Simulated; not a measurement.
# λ, α²F and ρ(T) of Pa (I4/mmm), part 2 of 3

Wanted: the electron–phonon coupling λ, α²F(ω) and the phonon-limited resistivity of Pa (I4/mmm), on meshes from cheap to dear.

DFT PBEsol, scalar-relativistic, plane waves, PAW; PAW set soft_1.

So far. Step 3 (Tight relaxation): The largest force is now zero by symmetry and the largest stress component 6.2 GPa; the volume is held. Step 4 (Electron–phonon run: q 3×3×3, k 9×9×9, scattering …): The run stops because a mode is imaginary on the scattering mesh, where no scattering rate is defined; denser k meshes, other smearings and, between solved wavevectors, finer q meshes show whether the instability is real.

## (5) Resistivity: q 4×4×4, k 12×12×12, scattering 16×16×16

The next rung changes the q mesh, which sets the reach of the force constants and couplings; the k mesh of the density and its response.

File input.yaml:

```yaml
crystal:
  lattice:
    - [-1.9759702762, 1.9759702762, 1.5970016499]
    - [1.9759702762, -1.9759702762, 1.5970016499]
    - [1.9759702762, 1.9759702762, -1.5970016499]
  atoms:
    - { symbol: Pa, position: [0.0, 0.0, 0.0] }
kpoints:
  mp_grid: { grid: [12, 12, 12] }
hamiltonian:
  xc: pbesol
  pseudopotentials: { kind: paw, paw: { folder: soft_1 }, xc_functional: pbe }
scf:
  occupations: { method: methfessel_paxton, width: 0.2 }
output:
  eigenvalues: true
phonons:
  method: dfpt
  qmesh: [4, 4, 4]
  temperatures: { t_max: 400, t_step: 50 }
  qpath:
    path:
      - [[0.0, 0.0, 0.0], [0.0, 0.0, 0.5], [-0.5, 0.5, 0.5], [0.0, 0.0, 0.0]]
      - [[0.0, 0.0, 0.5], [0.25, 0.25, 0.25], [0.0, 0.5, 0.0], [0.0, 0.0, 0.0]]
    npoints: 6
  electrical_resistivity:
    mesh: [16, 16, 16]
    temperatures: [20.0, 50.0, 80.0, 100.0, 150.0, 200.0, 273.0, 300.0, 400.0]
  superconductivity: { mesh: [16, 16, 16] }
```

Started as:

```sh
dft run input.yaml --threads 16 --pin off --max-ram 92160MiB --backend cuda --events-out ev --progress --plain --runs-dir out --max-vram 78GiB
```

Numbers of over 12 decimals in the logs are rounded to 6 here.

Log:

```text
[the first part of the log is left out]
  E_core_change = 0.157467  (= ΣΔE_core)
  E_smearing   = -0.004552  (= −TS)
  E_closure    = -0.000000  (closes the sum)
  Σ components = -13473.015526   (vs F -13473.015526, Δ=0.00e0)
--- Band table (eV; the first three rows and the last of 163) ---
  k-point 0: bands = ["-21.9813", "3.4667", "3.4667", "4.0146", "15.3714", "19.6827", "19.6827", "19.7445", "20.7080", "21.8602", "21.8602", "22.5576", "22.8666", "22.8945", "23.4361", "23.4361"]
  k-point 1: bands = ["-21.9557", "3.1333", "3.4839", "3.9579", "15.7607", "19.4272", "19.6711", "20.1101", "20.7350", "21.8475", "21.8548", "22.3525", "22.6202", "22.8757", "23.3508", "24.2724"]
  k-point 2: bands = ["-21.8850", "2.3179", "3.5311", "3.8064", "16.5647", "19.4048", "19.6409", "20.5357", "20.8156", "21.8558", "21.8590", "21.9920", "22.7283", "22.8735", "23.1176", "25.6490"]
  k-point 162: bands = ["-21.2344", "0.6500", "0.6500", "2.3934", "16.0150", "16.7658", "20.5834", "21.1531", "21.1531", "21.4755", "22.2631", "22.2631", "22.4386", "30.1498", "30.1498", "31.0904"]
--- Phonons (Γ-DFPT): 2 representative perturbations + reference (Σ response iterations 4) ---
  ASR residual: 4.359e-5 → 0.000e0 eV/Å²; symmetrization residual: 2.274e-13 eV/Å²
  ASR residual per site (eV/Å²): 4.36e-5
  Γ frequencies (cm⁻¹): 0.00 0.00 0.00
--- Phonons (arbitrary-q DFPT): 13 irreducible q on the 4×4×4 mesh ---
  q = [0.0000, 0.0000, 0.0000] (star 1, of the zone-centre solve; hermiticity 1.14e-9, symmetrization 5.22e-9): -0.00 -0.00 0.00
  q = [0.0000, 0.0000, 0.2500] (star 4, 2 solved perturbations in 1020 linear systems a pass and spin channel, the states on 510 of 1728 k-point pairs; hermiticity 3.16e-14, symmetrization 2.80e-13): 8.37 51.01 72.03
  q = [0.0000, 0.0000, -0.5000] (star 2, 2 solved perturbations in 560 linear systems a pass and spin channel, the states on 280 of 1728 k-point pairs; hermiticity 3.46e-13, symmetrization 2.87e-13): -15.03 68.33 88.09
  q = [0.0000, 0.2500, 0.0000] (star 8, 3 solved perturbations in 1872 linear systems a pass and spin channel, the states on 936 of 1728 k-point pairs; hermiticity 2.07e-13, symmetrization 6.16e-14): 51.04 57.38 87.47
  q = [0.0000, 0.2500, 0.2500] (star 16, 3 solved perturbations in 3456 linear systems a pass and spin channel, the states on 1728 of 1728 k-point pairs; hermiticity 3.53e-13, symmetrization 3.71e-17): 54.97 82.00 95.46
  q = [0.0000, -0.5000, 0.0000] (star 4, 3 solved perturbations in 952 linear systems a pass and spin channel, the states on 476 of 1728 k-point pairs; hermiticity 1.18e-13, symmetrization 5.75e-14): 58.53 64.00 114.08
  q = [0.0000, -0.5000, 0.2500] (star 8, 2 solved perturbations in 1872 linear systems a pass and spin channel, the states on 936 of 1728 k-point pairs; hermiticity 1.08e-13, symmetrization 5.68e-14): 66.39 85.65 110.07
  q = [0.2500, 0.2500, 0.2500] (star 2, 2 solved perturbations in 524 linear systems a pass and spin channel, the states on 262 of 1728 k-point pairs; hermiticity 1.65e-13, symmetrization 7.16e-14): 79.87 79.87 114.54
  q = [0.2500, 0.2500, -0.2500] (star 2, 2 solved perturbations in 588 linear systems a pass and spin channel, the states on 294 of 1728 k-point pairs; hermiticity 1.87e-13, symmetrization 9.94e-14): 86.02 86.02 105.20
  q = [0.2500, -0.5000, -0.5000] (star 8, 3 solved perturbations in 1872 linear systems a pass and spin channel, the states on 936 of 1728 k-point pairs; hermiticity 3.20e-13, symmetrization 3.24e-14): 79.71 85.90 103.23
  q = [0.2500, -0.2500, 0.2500] (star 4, 3 solved perturbations in 1020 linear systems a pass and spin channel, the states on 510 of 1728 k-point pairs; hermiticity 1.83e-14, symmetrization 9.38e-14): 52.76 71.47 80.36
  q = [0.2500, -0.2500, -0.5000] (star 4, 2 solved perturbations in 1020 linear systems a pass and spin channel, the states on 510 of 1728 k-point pairs; hermiticity 3.32e-14, symmetrization 8.66e-14): 67.92 71.09 78.77
  q = [-0.5000, -0.5000, -0.5000] (star 1, 2 solved perturbations in 326 linear systems a pass and spin channel, the states on 163 of 1728 k-point pairs; hermiticity 2.73e-13, symmetrization 1.38e-13): 79.52 79.52 79.67
  sum rule: each row above includes the acoustic sum rule's correction from the zone centre's row sums; it moved no ω² by more than (0.23 cm⁻¹)²
  mesh force constants: q→R imaginary residual 0.00e0; ASR residual 4.359e-5 → 0.000e0 eV/Å²; symmetrization residual 5.329e-15 eV/Å²
  interpolated dispersion: 38 rows × 3 modes
  density of states and harmonic sums: on the 28×28×24 q-mesh, interpolated from the force constants of a 4×4×4 supercell (no non-analytic term)
  largest difference from the sums on the solved wave vectors: F 4.61e-3 eV, S 1.79e-5 and C_V 6.35e-6 eV/K
  zero-point energy: 0.014029 eV/cell   skipped modes (ω ≤ 0): 28, of them read as no rigid motion or as one in doubt: 25 (4.252e-3 modes/cell left out, lowest -15.03 cm⁻¹)   left out of the sums: 1.47e-3 of the cell's modes: C_V's classical limit lies that fraction below 3 k_B per atom; for a crystal, a wire or a layer, F and S can be off by more, and a phonons.interpolated_qmesh denser along its periods is the remedy for the sampling
```

The job ended after 6 s (1 × NVIDIA GB200 with 16 threads of Arm Neoverse V2, shared host; peak memory 1.7 GiB).

The run ended with an error.

The program's message: “electrical resistivity: the mode of lowest frequency at the wavevector [0.0000, 0.0000, -0.5000] is imaginary, -15.03 cm⁻¹ (written negative): the force constants describe an unstable lattice; relax t …”

The run stops because a mode is imaginary on the scattering mesh, where no scattering rate is defined; denser k meshes, other smearings and, between solved wavevectors, finer q meshes show whether the instability is real.

## (6) Coupling and resistivity: q 4×4×4, k 16×16×16, scattering 20×20×20

The next rung changes the k mesh of the density and its response; the scattering mesh, which samples the Fermi surface.

Edit input.yaml of step 5 so:

```diff
@@ -8,3 +8,3 @@
 kpoints:
-  mp_grid: { grid: [12, 12, 12] }
+  mp_grid: { grid: [16, 16, 16] }
 hamiltonian:
@@ -26,4 +26,4 @@
   electrical_resistivity:
-    mesh: [16, 16, 16]
+    mesh: [20, 20, 20]
     temperatures: [20.0, 50.0, 80.0, 100.0, 150.0, 200.0, 273.0, 300.0, 400.0]
-  superconductivity: { mesh: [16, 16, 16] }
+  superconductivity: { mesh: [20, 20, 20] }
```

Log:

```text
[...]
Crystal: 1 atoms, lattice volume = 24.942 Å³
Basis set: ecut = 420 eV, 513 PW (Γ), exchange–correlation on 48×48×48 points (8 copies of the dense FFT grid, shifted against one another)
Bands: 16, of which v1, the nominal top of the filled ones, is band 7 counted from 1 (6 counted from 0)
Symmetry: 16 space group operations
k-points: 349 of 4096
[...]
SCF iter   1: F=—  HF=-13473.441192 eV  |F-HF|=—  |Δ(HF+E_count)|=         —  Δρ=6.75e-2  dr2=1.38e0  ethr=3.10e-3  ⟨swp⟩=5.0  Hψ=27310  notcnv=0
[...]
SCF iter   2: F=—  HF=-13473.241281 eV  |F-HF|=—  |Δ(HF+E_count)|=   2.00e-1  S|Δr|=    0.00e0  Δρ=4.90e-2  dr2=7.43e-1  ethr=3.10e-3  ⟨swp⟩=2.0  Hψ=10749  notcnv=0  defer=550
[...]
SCF iter   9: F=-13473.021049 eV  HF=-13473.021049 eV  |F-HF|=3.64e-12  |Δ(HF+E_count)|=  9.82e-11  S|Δr|=    0.00e0  Δρ=1.41e-7  dr2=4.97e-12  ethr=1.00e-12  ⟨swp⟩=8.4  Hψ=27308  notcnv=0
SCF 1 converged in 9 iterations: F = -13473.021049 eV  dr2 = 4.97e-12
[...]
NSCF: frozen V_eff on 349 k-points, pencils in batches of 32, up to order 64
[...]
NSCF: frozen V_eff on 349 k-points
[...]
DFPT response loops at q = (0, 0, 0) (fractional): preconditioner auto → Kerker (q_TF=auto, 2.448 Å⁻¹) (partly filled bands, converged f_vac=0.000); β = 1.00, the filter's whole step (`scf.mixing.beta` (0.50) is not read by the response loops under this deck's `scf.mixing.preconditioner`; to damp them name `kerker` or `kerker_dos`, under which they read `scf.mixing.beta`, and type it under 1.00, their step now; both keys bind the ground state too); Anderson in place of MSR1; while a model of the screening serves, it and β = 1 on shorter waves in the place of filter and β
[...]
SCF 2 converged in 9 iterations: F = -13473.021049 eV  dr2 = 4.97e-12
[...]
SCF converged after 9 iterations
[...]
100.00      2.6772e0              no      3.0431e0      3.0431e0      1.9453e0        2.9445e0          3.1308e0
    150.00      4.2778e0              no      4.8591e0      4.8591e0      3.1150e0        4.6786e0          5.0086e0
    200.00      5.8395e0              no      6.6323e0      6.6323e0      4.2540e0        6.3794e0          6.8372e0
    273.00      8.1026e0              no      9.2039e0      9.2039e0      5.8999e0        8.8490e0          9.4830e0
    300.00      8.9387e0              no      1.0155e1      1.0155e1      6.5067e0        9.7623e0          1.0459e1
    400.00      1.2036e1              no      1.3679e1      1.3679e1      8.7501e0        1.3150e1          1.4074e1
  mean free path at 20 K (of a tensor a third of its trace): 695 nm by what each carries, 489 by the Fermi surface alone
  Hall coefficient in a weak field at 20 K (a third of the trace): -9.778e-12 m³/C (as a tensor it moves by 31.4 % between the two finest meshes); by each state's relaxation time: -1.045e-11 m³/C; by a constant relaxation time: 2.510e-11 m³/C
[...]
the resistivity times a path that all electrons share, by the Fermi surface of the deck's mesh alone (a third of the trace): 4.033e-16 Ω·m²
  not converged in the mesh (λ_tr; the resistivity at 20 K by 56.75 %; the resistivity at 50 K by 46.02 %; the resistivity at 80 K by 44.69 %; the resistivity at 100 K by 44.32 %; the resistivity at 150 K by 43.76 %; the resistivity at 200 K by 43.28 %; the resistivity at 273 K by 42.47 %; the resistivity at 300 K by 42.11 %; the resistivity at 400 K by 40.62 %): between neighbouring meshes, the two finest first, λ m [...]
  vibrations of 64 cells: unjudged by the run; compare a larger repeat
  the changes of the potential over all sites missed a rigid shift's by 0.00 % (the site terms' by 0.00 %)
  at the force constants' own smearing the fine mesh and the k-points of their solves give squared frequencies that differ by 90.0 % of the larger at the most, at (0, 0, -0.5)
--- Superconductivity: potentials and phonons of a 4×4×4 supercell ---
           mesh         λ    ħω_log (meV)  μ* declared at (meV)
       20×20×20    0.6017           8.459                9.702
       10×10×10    0.6010           8.128                9.598
          5×5×5    0.7951           7.625                9.410
  λ by the species' shares of the modes' patterns: Pa 0.6017
  with the Fermi level up to 15.5 meV (the hardest mode) off, states and modes as they are: density of states 1.1828 to 1.2382 /eV of one spin and cell, λ 0.6001 to 0.6045
  transition temperature on the deck's mesh (K), isotropic and anisotropic, restricted to the Fermi surface (FSR) and over the full bandwidth (FBW), and the last with the density of states resolved in a narrower window:
        μ*   McMillan   Allen–Dynes      iso. FSR      iso. FBW    aniso. FSR    aniso. FBW  narrow window
      0.08      2.766         2.854         2.696         2.695         3.139         3.136          3.137
      0.10      2.264         2.329         2.143         2.142         2.581         2.578          2.579
      0.12      1.807         1.855         1.659         1.658         2.085         2.083          2.084
      0.13      1.597         1.637         1.444         1.443         1.861         1.859          1.860
      0.14      1.399         1.433         1.246         1.245         1.653         1.651          1.652
      0.16      1.045         1.068         0.902         0.902         1.282         1.281          1.281
      0.20      0.502         0.512         0.411         0.412         0.717         0.718          0.717
  isotope coefficients −∂ln Tc/∂ln M under μ* = 0.13, the force constants as they are, of the isotropic transitions restricted to the Fermi surface and over the full bandwidth: Pa 0.379 and 0.379
  gaps at the Fermi level over the full bandwidth under μ* = 0.1, 0.645 K: 0.039 to 0.748 meV
[...]
converged in the mesh: between neighbouring meshes, the two finest first, λ moves by 0.12 % and 32.30 % and the anisotropic transition temperature over the full bandwidth at μ* = 0.13 by 2.56 % and 98.35 %; converged means that the two finest part by at most 2.00 % and 5.00 %
  vibrations of 64 cells: unjudged by the run; compare a larger repeat
[...]
```

Wall time 89 s (1 × NVIDIA GB200 with 16 threads); peak memory 4.4 GiB; 16 min of CPU time.

Numbers from this step:

```
zero point energy                                                              : 0.01468 eV/cell
share of imaginary modes in the plain interpolation between solved wavevectors : 0
highest frequency, solved or plainly interpolated                              : 119.7 cm⁻¹
Debye temperature (second moment)                                              : 152 K
resistivity at 300 K                                                           : 8.939 μΩ cm, mean of the axes
coupling constant λ                                                            : 0.6017
density of states at the Fermi level                                           : 1.208 states/eV a spin and cell
log mean phonon energy ħω_log                                                  : 8.459 meV
transport coupling constant λ_tr                                               : 0.5574, 0.5574, 0.4559 (xx, yy, zz)
Drude plasma energy                                                            : 7.811, 7.811, 8.737 eV (xx, yy, zz)
resistivity times mean free path                                               : 4.034, 4.034, 4.033 × 10⁻¹⁶ Ω m² (xx, yy, zz)
second-moment phonon energy ħω₂                                                : 9.702 meV
coupling λ by branch                                                           : 0.291, 0.153, 0.158 (branches by rank of frequency)
```

The Eliashberg function α²F has structure finer than the step of the table below, so its rows give means over 0.5 meV, whole bins alone (the curve runs from 0.06 to 15.4 meV). Peaks (meV: height): α²F 8.52: 0.420, 11.06: 0.636, 14.56: 0.401; α²F tr 8.52: 0.369, 11.06: 0.518, 14.56: 0.347.

Eliashberg function α²F against phonon energy; means over each step:

| phonon energy (meV) | α²F | α²F tr |
| --- | --- | --- |
| 0.5 | 4.5e-4 | 1.2e-4 |
| 1.0 | 0.00195 | 5.8e-4 |
| 1.5 | 0.00331 | 0.00151 |
| 2.0 | 0.00696 | 0.00489 |
| 2.5 | 0.0193 | 0.0163 |
| 3.0 | 0.0349 | 0.0310 |
| 3.5 | 0.0397 | 0.0362 |
| 4.0 | 0.0431 | 0.0399 |
| 4.5 | 0.0499 | 0.0466 |
| 5.0 | 0.0575 | 0.0539 |
| 5.5 | 0.0685 | 0.0639 |
| 6.0 | 0.0821 | 0.0753 |
| 6.5 | 0.101 | 0.0910 |
| 7.0 | 0.130 | 0.114 |
| 7.5 | 0.228 | 0.199 |
| 8.0 | 0.330 | 0.282 |
| 8.5 | 0.401 | 0.350 |
| 9.0 | 0.348 | 0.319 |
| 9.5 | 0.322 | 0.296 |
| 10.0 | 0.338 | 0.305 |
| 10.5 | 0.499 | 0.431 |
| 11.0 | 0.564 | 0.471 |
| 11.5 | 0.417 | 0.358 |
| 12.0 | 0.293 | 0.245 |
| 12.5 | 0.184 | 0.153 |
| 13.0 | 0.137 | 0.117 |
| 13.5 | 0.160 | 0.135 |
| 14.0 | 0.204 | 0.177 |
| 14.5 | 0.317 | 0.276 |
| 15.0 | 0.149 | 0.121 |

The run reports squared frequencies that differ by up to 90 % between the solve mesh and the fine mesh. By its own test the run is not converged in the mesh. λ = 0.602 and 8.94 μΩ cm at 300 K. The run's own test puts 42 % between its two finest meshes on the component of the resistivity at 300 K that moves most, so it is not converged.

## (7) Electron–phonon run: q 4×4×4, k 20×20×20, scattering 28×28×28

The next rung changes the k mesh of the density and its response; the scattering mesh, which samples the Fermi surface.

Edit input.yaml of step 6 so:

```diff
@@ -8,3 +8,3 @@
 kpoints:
-  mp_grid: { grid: [16, 16, 16] }
+  mp_grid: { grid: [20, 20, 20] }
 hamiltonian:
@@ -26,4 +26,4 @@
   electrical_resistivity:
-    mesh: [20, 20, 20]
+    mesh: [28, 28, 28]
     temperatures: [20.0, 50.0, 80.0, 100.0, 150.0, 200.0, 273.0, 300.0, 400.0]
-  superconductivity: { mesh: [20, 20, 20] }
+  superconductivity: { mesh: [28, 28, 28] }
```

Log:

```text
[...]
Crystal: 1 atoms, lattice volume = 24.942 Å³
Basis set: ecut = 420 eV, 513 PW (Γ), exchange–correlation on 48×48×48 points (8 copies of the dense FFT grid, shifted against one another)
Bands: 16, of which v1, the nominal top of the filled ones, is band 7 counted from 1 (6 counted from 0)
Symmetry: 16 space group operations
k-points: 641 of 8000
[...]
0.16      1.120         1.146         0.974         0.975         1.360         1.360          1.360
      0.20      0.551         0.562         0.454         0.455         0.770         0.771          0.770
[...]
not converged in the mesh (the transition temperature): between neighbouring meshes, the two finest first, λ moves by 1.72 % and 8.34 % and the anisotropic transition temperature over the full bandwidth at μ* = 0.13 by 6.49 % and 13.12 %; converged means that the two finest part by at most 2.00 % and 5.00 %
  vibrations of 64 cells: unjudged by the run; compare a larger repeat
[...]
[key lines of the parts left out:]
SCF converged after 9 iterations
```

Wall time 3.8 min (1 × NVIDIA GB200 with 16 threads); peak memory 12 GiB.

Numbers from this step:

```yaml
zero_point_energy: 0.01476 eV/cell
highest_frequency_solved_or_plainly_interpolated: 120.8 cm⁻¹
debye_temperature_second_moment: 153 K
resistivity_at_300_k: 8.469 μΩ cm, mean of the axes
coupling_constant_lambda: 0.6096
density_of_states_at_the_fermi_level: 1.248 states/eV a spin and cell
log_mean_phonon_energy_omega_log: 8.552 meV
transport_coupling_constant_lambda_tr: 0.557, 0.557, 0.4551 (xx, yy, zz)
drude_plasma_energy: 8.006, 8.006, 9.014 eV (xx, yy, zz)
resistivity_times_mean_free_path: 3.868, 3.868, 3.773 × 10⁻¹⁶ Ω m² (xx, yy, zz)
second_moment_phonon_energy_omega: 9.737 meV
coupling_lambda_by_branch: 0.292, 0.155, 0.162 (branches by rank of frequency)
```

By its own test the run is not converged in the mesh. λ = 0.610 and 8.47 μΩ cm at 300 K, against 0.602 and 8.94 in the run with q 4×4×4, k 16×16×16, scattering 20×20×20 (+1.3 % and -5.3 %). The run's own test puts 13 % between its two finest meshes on the component of the resistivity at 300 K that moves most, more than that change.

[end of part 2 of 3]

[Logs are printed without paths, hosts, clocks, repeated set-up lines and the standing remarks that a program may print on its own settings, such as how far it seeks lower states.]

[Hosts, paths, dates, database ids (printed as entryN), source tags and the programs' standing remarks are cut or masked in the printed files.]
